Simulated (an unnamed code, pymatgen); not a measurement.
## What cell gives these lines?

Radiation: neutrons of λ = 1 Å. One phase. It contains Ag, Ni and S.

Calculated pattern (pymatgen): kinematic powder neutron diffraction, constant wavelength, bound coherent scattering lengths of natural elements, Lorentz factor 1/(sin² θ cos θ), nuclear scattering alone, isotropic B of 0.98 Å² (Ag), 1.41 Å² (Ni) and 1.8 Å² (S). Listed are lines of intensity 2 or more between 0° and 45°.

```
2θ (°)      I
11.229   36.9
14.521    8.2
17.182   40.5
19.200   16.1
22.568    3.8
23.514   64.1
24.597  100.0
25.875   91.1
26.926    2.2
28.299    2.6
29.283   17.3
33.295    4.3
34.136   21.4
34.148    4.8
34.767   23.1
34.915   60.5
35.568    4.1
35.957   22.5
37.786    5.2
40.017    7.9
40.109   13.4
41.175   12.4
43.413   32.5
43.601    5.3
44.515    3.1
44.562    6.6
44.922   52.4
```

Q: What are the crystal system, the lattice parameters and the possible space groups?

A cell with orthorhombic axes accounts for every line: 1/d² = h²/a² + k²/b² + l²/c². Least squares over the listed lines gives 1/a² = 0.095274, 1/b² = 0.022315 and 1/c² = 0.015973 Å⁻².

| 2θ (°) | 1/d² obs | hkl | 1/d² calc |
| --- | --- | --- | --- |
| 11.229 | 0.03829 | 011 | 0.03829 |
| 14.521 | 0.06389 | 002 | 0.06389 |
| 17.182 | 0.08926 | 020 | 0.08926 |
| 19.200 | 0.11125 | 101 | 0.11125 |
| 22.568 | 0.15315 | 022 | 0.15315 |
| 23.514 | 0.16607 | 013 | 0.16607 |
| 24.597 | 0.18148 | 112 | 0.18148 |
| 25.875 | 0.20050 | 121 | 0.20051 |
| 26.926 | 0.21682 | 031 | 0.21681 |
| 28.299 | 0.23903 | 103 | 0.23903 |
| 29.283 | 0.25557 | 004 | 0.25556 |
| 33.295 | 0.32829 | 123 | 0.32829 |
| 34.136 | 0.34458 | 033 | 0.34459 |
| 34.148 | 0.34482 | 024 | 0.34483 |
| 34.767 | 0.35704 | 040 | 0.35705 |
| 34.915 | 0.36000 | 132 | 0.36000 |
| 35.568 | 0.37315 | 114 | 0.37315 |
| 35.957 | 0.38108 | 200 | 0.38109 |
| 37.786 | 0.41939 | 211 | 0.41938 |
| 40.017 | 0.46829 | 141 | 0.46829 |
| 40.109 | 0.47036 | 220 | 0.47036 |
| 41.175 | 0.49460 | 105 | 0.49459 |
| 43.413 | 0.54716 | 213 | 0.54716 |
| 43.601 | 0.55168 | 134 | 0.55168 |
| 44.515 | 0.57387 | 051 | 0.57386 |
| 44.562 | 0.57502 | 006 | 0.57502 |
| 44.922 | 0.58386 | 125 | 0.58385 |

Cell: a = 3.2398 Å, b = 6.6942 Å, c = 7.9124 Å; volume 171.6 Å³. The axes may be named in another order, which changes the symbols below.

All indices obey h+k+l=2n, so the lattice is body-centred (I). The space group sets no further condition on zones or rows. Absences alone leave I222, I2_12_12_1, I2mm, Im2m, Imm2 and Immm; intensities must choose among them. The listed lines don't settle it: they also obey conditions that the true group lacks (for one, hk0: k=2n), since the lines that break them are weak, overlapped or out of range. Groups such as I2mb, Im2a, Imma and Immb, each with conditions of its own, can't be excluded from this list.

The lines alone don't give the cell's content. In the model, 2 formula units of NiAg2S2 fill the cell, 17.2 Å³ a site, density 6.55 g/cm³.

The pattern was computed from this structure, NiAg2S2, Immm (no. 71):

```csv
site,atom,x,y,z
4j,Ag,0,1/2,0.8005
2a,Ni,0,0,0
4h,S,1/2,0.7703,0
```

A made-up structure: cell and coordinates come from a PBE relaxation of a made-up starting structure.

Measured cost of the runs behind these results (NiAg2S2), all on 4 threads of Arm Neoverse V2, shared host:

| program | run | level | atoms | k-mesh | cutoff | wall time |
| --- | --- | --- | --- | --- | --- | --- |
| pymatgen | neutron powder pattern | – | – | – | – | 1.1 s |
| unnamed code | cell relaxation | PBE, spin-polarised | 5 | 9×9×9 | 420 eV | 1.7 min |

[Logs are printed without paths, hosts, clocks, repeated set-up lines and the standing remarks that a program may print on its own settings, such as how far it seeks lower states.]

[A formula made up here can match a known compound.]
